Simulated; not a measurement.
# Residual resistivity of an alloy: Nb(100) with 4 layers of random Nb-Os, 2x2, part 2 of 2

Aim: the residual resistivity of a random alloy, from Nb(100) with 4 layers of random Nb-Os, 2x2 and longer regions.

unnamed code; plane-wave DFT, PBE, PAW files; ballistic transport by layer matching (Landauer), zero bias; PAW set soft_1.

So far. Step 3 (With 8 alloy layers): Over the solved energies the transmission per spin lies between 3.68 and 3.89, out of 10.9 channels of the lead on average (up to 11.7).

### Step 4. With 12 alloy layers

In 12 layers a share of 0.25 of the sites is given to Os at random. A fresh draw is used; the growth of the resistance with length is what counts.

System of this step: Nb(100) with 12 layers of random Nb-Os, 2x2. The cell holds 88 atoms: 76 Nb and 12 Os. Its edges and angles: a = 6.613 Å, b = 6.613 Å, c = 36.369 Å, α = 90.0°, β = 90.0°, γ = 90.0°. It derives from Nb. Regions: lead, 40 atoms (40 Nb); scattering region, 48 atoms (36 Nb and 12 Os). The structure is stacked along c, and the current runs across the ab planes.

Contents of input.yaml:

```yaml
crystal:
  lattice:
    - [6.6126, 0.0, 0.0]
    - [0.0, 6.6126, 0.0]
    - [0.0, 0.0, 36.3693]
  atoms:
    - { symbol: Nb, position: [0.0, 0.0, 0.0227272727] }
    - { symbol: Nb, position: [0.0, 0.5, 0.0227272727] }
    - { symbol: Nb, position: [0.5, 0.0, 0.0227272727] }
    - { symbol: Nb, position: [0.5, 0.5, 0.0227272727] }
    - { symbol: Nb, position: [0.25, 0.25, 0.0681818182] }
    - { symbol: Nb, position: [0.25, 0.75, 0.0681818182] }
    - { symbol: Nb, position: [0.75, 0.25, 0.0681818182] }
    - { symbol: Nb, position: [0.75, 0.75, 0.0681818182] }
    - { symbol: Nb, position: [0.0, 0.0, 0.1136363636] }
    - { symbol: Nb, position: [0.0, 0.5, 0.1136363636] }
    - { symbol: Nb, position: [0.5, 0.0, 0.1136363636] }
    - { symbol: Nb, position: [0.5, 0.5, 0.1136363636] }
    - { symbol: Nb, position: [0.25, 0.25, 0.1590909091] }
    - { symbol: Nb, position: [0.25, 0.75, 0.1590909091] }
    - { symbol: Nb, position: [0.75, 0.25, 0.1590909091] }
    - { symbol: Nb, position: [0.75, 0.75, 0.1590909091] }
    - { symbol: Nb, position: [0.0, 0.0, 0.2045454545] }
    - { symbol: Nb, position: [0.0, 0.5, 0.2045454545] }
    - { symbol: Nb, position: [0.5, 0.0, 0.2045454545] }
    - { symbol: Nb, position: [0.5, 0.5, 0.2045454545] }
    - { symbol: Nb, position: [0.25, 0.25, 0.25] }
    - { symbol: Nb, position: [0.25, 0.75, 0.25] }
    - { symbol: Nb, position: [0.75, 0.25, 0.25] }
    - { symbol: Nb, position: [0.75, 0.75, 0.25] }
    - { symbol: Nb, position: [0.0, 0.0, 0.2954545455] }
    - { symbol: Nb, position: [0.0, 0.5, 0.2954545455] }
    - { symbol: Os, position: [0.5, 0.0, 0.2954545455] }
    - { symbol: Nb, position: [0.5, 0.5, 0.2954545455] }
    - { symbol: Os, position: [0.25, 0.25, 0.3409090909] }
    - { symbol: Os, position: [0.25, 0.75, 0.3409090909] }
    - { symbol: Nb, position: [0.75, 0.25, 0.3409090909] }
    - { symbol: Nb, position: [0.75, 0.75, 0.3409090909] }
    - { symbol: Nb, position: [0.0, 0.0, 0.3863636364] }
    - { symbol: Os, position: [0.0, 0.5, 0.3863636364] }
    - { symbol: Nb, position: [0.5, 0.0, 0.3863636364] }
    - { symbol: Nb, position: [0.5, 0.5, 0.3863636364] }
    - { symbol: Os, position: [0.25, 0.25, 0.4318181818] }
    - { symbol: Nb, position: [0.25, 0.75, 0.4318181818] }
    - { symbol: Os, position: [0.75, 0.25, 0.4318181818] }
    - { symbol: Nb, position: [0.75, 0.75, 0.4318181818] }
    - { symbol: Nb, position: [0.0, 0.0, 0.4772727273] }
    - { symbol: Nb, position: [0.0, 0.5, 0.4772727273] }
    - { symbol: Os, position: [0.5, 0.0, 0.4772727273] }
    - { symbol: Nb, position: [0.5, 0.5, 0.4772727273] }
    - { symbol: Nb, position: [0.25, 0.25, 0.5227272727] }
    - { symbol: Nb, position: [0.25, 0.75, 0.5227272727] }
    - { symbol: Nb, position: [0.75, 0.25, 0.5227272727] }
    - { symbol: Nb, position: [0.75, 0.75, 0.5227272727] }
    - { symbol: Nb, position: [0.0, 0.0, 0.5681818182] }
    - { symbol: Nb, position: [0.0, 0.5, 0.5681818182] }
    - { symbol: Nb, position: [0.5, 0.0, 0.5681818182] }
    - { symbol: Nb, position: [0.5, 0.5, 0.5681818182] }
    - { symbol: Os, position: [0.25, 0.25, 0.6136363636] }
    - { symbol: Nb, position: [0.25, 0.75, 0.6136363636] }
    - { symbol: Os, position: [0.75, 0.25, 0.6136363636] }
    - { symbol: Nb, position: [0.75, 0.75, 0.6136363636] }
    - { symbol: Nb, position: [0.0, 0.0, 0.6590909091] }
    - { symbol: Os, position: [0.0, 0.5, 0.6590909091] }
    - { symbol: Nb, position: [0.5, 0.0, 0.6590909091] }
    - { symbol: Os, position: [0.5, 0.5, 0.6590909091] }
    - { symbol: Nb, position: [0.25, 0.25, 0.7045454545] }
    - { symbol: Nb, position: [0.25, 0.75, 0.7045454545] }
    - { symbol: Nb, position: [0.75, 0.25, 0.7045454545] }
    - { symbol: Os, position: [0.75, 0.75, 0.7045454545] }
    - { symbol: Nb, position: [0.0, 0.0, 0.75] }
    - { symbol: Nb, position: [0.0, 0.5, 0.75] }
    - { symbol: Nb, position: [0.5, 0.0, 0.75] }
    - { symbol: Nb, position: [0.5, 0.5, 0.75] }
    - { symbol: Nb, position: [0.25, 0.25, 0.7954545455] }
    - { symbol: Nb, position: [0.25, 0.75, 0.7954545455] }
    - { symbol: Nb, position: [0.75, 0.25, 0.7954545455] }
    - { symbol: Nb, position: [0.75, 0.75, 0.7954545455] }
    - { symbol: Nb, position: [0.0, 0.0, 0.8409090909] }
    - { symbol: Nb, position: [0.0, 0.5, 0.8409090909] }
    - { symbol: Nb, position: [0.5, 0.0, 0.8409090909] }
    - { symbol: Nb, position: [0.5, 0.5, 0.8409090909] }
    - { symbol: Nb, position: [0.25, 0.25, 0.8863636364] }
    - { symbol: Nb, position: [0.25, 0.75, 0.8863636364] }
    - { symbol: Nb, position: [0.75, 0.25, 0.8863636364] }
    - { symbol: Nb, position: [0.75, 0.75, 0.8863636364] }
    - { symbol: Nb, position: [0.0, 0.0, 0.9318181818] }
    - { symbol: Nb, position: [0.0, 0.5, 0.9318181818] }
    - { symbol: Nb, position: [0.5, 0.0, 0.9318181818] }
    - { symbol: Nb, position: [0.5, 0.5, 0.9318181818] }
    - { symbol: Nb, position: [0.25, 0.25, 0.9772727273] }
    - { symbol: Nb, position: [0.25, 0.75, 0.9772727273] }
    - { symbol: Nb, position: [0.75, 0.25, 0.9772727273] }
    - { symbol: Nb, position: [0.75, 0.75, 0.9772727273] }
kpoints:
  mp_grid: { grid: [4, 4, 1] }
hamiltonian:
  xc: pbe
  pseudopotentials: { kind: paw, paw: { folder: soft_1 } }
scf:
  occupations: { method: fermi_dirac, width: 0.1 }
output:
  transmission: { leads: [[0, 4]], kmesh: [8, 8], e_range: [-0.05, 0.05], de: 0.05 }
  write_potential: true
  write_density: true
  volumetric_format: npy
```

Launch:

```bash
dft run input.yaml --threads 4 --pin off --max-ram 15360MiB --backend cpu --events-out ev --progress --plain --runs-dir out
```

Numbers of over 12 decimals in the logs are rounded to 6 here.

Output:

```text
[...]
Crystal: 88 atoms, lattice volume = 1590.301 Å³
Basis set: ecut = 420 eV, 31009 PW (Γ)
Bands: 708, of which v1, the nominal top of the filled ones, is band 590 counted from 1 (589 counted from 0)
Symmetry: 1 space group operations
[...]
k-points: 10 of 16 (time reversal used)
[...]
SCF iter   1: F=—  HF=-482728.548056 eV  |F-HF|=—  |Δ(HF+E_count)|=         —  Δρ=1.37e-1  dr2=4.91e3  ethr=3.10e-3  ⟨swp⟩=6.6  Hψ=25121  notcnv=0  defer=14
[...]
SCF iter  11: F=-482612.127530 eV  HF=-482612.127530 eV  |F-HF|=9.26e-9  |Δ(HF+E_count)|=   7.68e-9  Δρ=2.89e-7  dr2=9.95e-9  ethr=8.47e-12  ⟨swp⟩=11.3  Hψ=21271  notcnv=0
SCF 1 converged in 11 iterations: F = -482612.127530 eV  dr2 = 9.95e-9
[...]
transmission: 240 of 2312 steps passed
transmission: 471 of 2312 steps passed
[...]
transmission: 2312 of 2312 steps passed
SCF converged after 11 iterations
Free energy (F): -482612.127530 eV
[...]
Internal energy: -482609.043176 eV  (E = F + TS)
E sigma→0 (E₀):  -482610.585353 eV
Entropy (-TS):   -3.084354 eV (-35.049 meV/atom)
Fermi energy:    18.014191 eV
[...]
--- Band table (eV; the first three rows and the last of 10) ---
  k-point 0: bands = [... 586 lower, 18.3949, 18.4109, 18.4224, 18.4406, 18.4493, 18.4667, 18.4709, 18.4777, ... 114 higher]
  k-point 1: bands = [... 586 lower, 18.1965, 18.2096, 18.2222, 18.2426, 18.2801, 18.2947, 18.3035, 18.3149, ... 114 higher]
  k-point 2: bands = [... 586 lower, 17.9530, 17.9557, 17.9574, 17.9651, 17.9850, 17.9976, 18.0209, 18.0367, ... 114 higher]
  k-point 9: bands = [... 586 lower, 17.2794, 17.2815, 17.4049, 17.4166, 17.4217, 17.4323, 17.5229, 17.5348, ... 114 higher]
--- Transmission ---
  basis      : 385 plane waves across, 68 finite elements along
  points     : 34, standing for a mesh of 8 x 8
[...]
channels       : 1.085938e1 a spin
[...]
junction   : crystal 0 to crystal 0, 0.70 to 35.41 Å
    transmission   : 3.239360e0 a spin
[...]
```

The job ended after 34 min (4 threads of Arm Neoverse V2, shared host; peak memory 9 GiB; 2 h of CPU time).

This step gave:

* free energy: -482612.1275 eV
* energy at zero smearing: -482610.5854 eV
* Fermi energy: 18.01 eV
* transmission per spin nearest the Fermi level: 3.239
* step of the lead's potential: 1.4 meV

Per spin. Table of transmission, zone mean by energy, zero at the Fermi level:

```
energy (eV)  transmission, zone mean
    -0.0500                     3.34
     0.0000                     3.24
     0.0500                     3.20
```

Over the solved energies the transmission per spin lies between 3.20 and 3.34, out of 10.9 channels of the lead on average (up to 11.7).

### Step 5. Resistance against length

This step: plane-wave DFT, PBE, PAW files; ballistic transport by layer matching (Landauer), zero bias; residual resistivity from the slope of the area resistance, atoms on the host's lattice; PAW set soft_1.

This step gave:

```yaml
resistivity: 55.31 µΩ cm
intercept: 0.1599 fΩ m²
scatter_about_the_fit: 0.06069 fΩ m²
```

Resistance, by row:

```
run  length (Å)      T  channels N  RA (fΩ m²)
 n4       6.613  5.647       10.92      0.4827
 n8       13.23  3.775        10.9      0.9772
n12       19.84  3.259        10.9       1.214
```

Table of area resistance by length of the alloy:

```
length of the alloy (Å)  area resistance (fΩ m²)
                   6.61                    0.483
                  13.23                    0.977
                  19.84                     1.21
```

The area resistance goes from 0.48 to 1.2 fΩ m² between 6.6 and 19.8 Å, a slope of 55 µΩ cm.

By hand from the end points: (1.214 − 0.4827) fΩ m² / (19.84 − 6.61) Å = 55 µΩ cm, since 1 fΩ m² per Å is 1000 µΩ cm.

### Step 6. Results

```
resistivity from the slope  : 55.3 µΩ cm
area resistance over 6.61 Å : 0.483 fΩ m²
area resistance over 13.2 Å : 0.977 fΩ m²
area resistance over 19.8 Å : 1.21 fΩ m²
```

What this shows: The slope gives 55 µΩ cm. The points scatter by 0.061 fΩ m² about the line, with one random draw a length in a 2x2 cell, so the slope is a rough value. Read with a model of isotropic scattering on a spherical Fermi surface and the lead's 1.9×10¹⁵ S/m², this slope means a mean free path near 7.1 Å; over these lengths the model's slope is within 3 % of its bulk resistivity. The atoms sit on the host's lattice, so scattering by size misfit is left out. Spin-orbit coupling is left out, which matters for Os.

[Logs are printed without paths, hosts, clocks, repeated set-up lines and the standing remarks that a program may print on its own settings, such as how far it seeks lower states.]

[Hosts, paths, dates, database ids (printed as entryN), source tags and the programs' standing remarks are cut or masked in the printed files.]
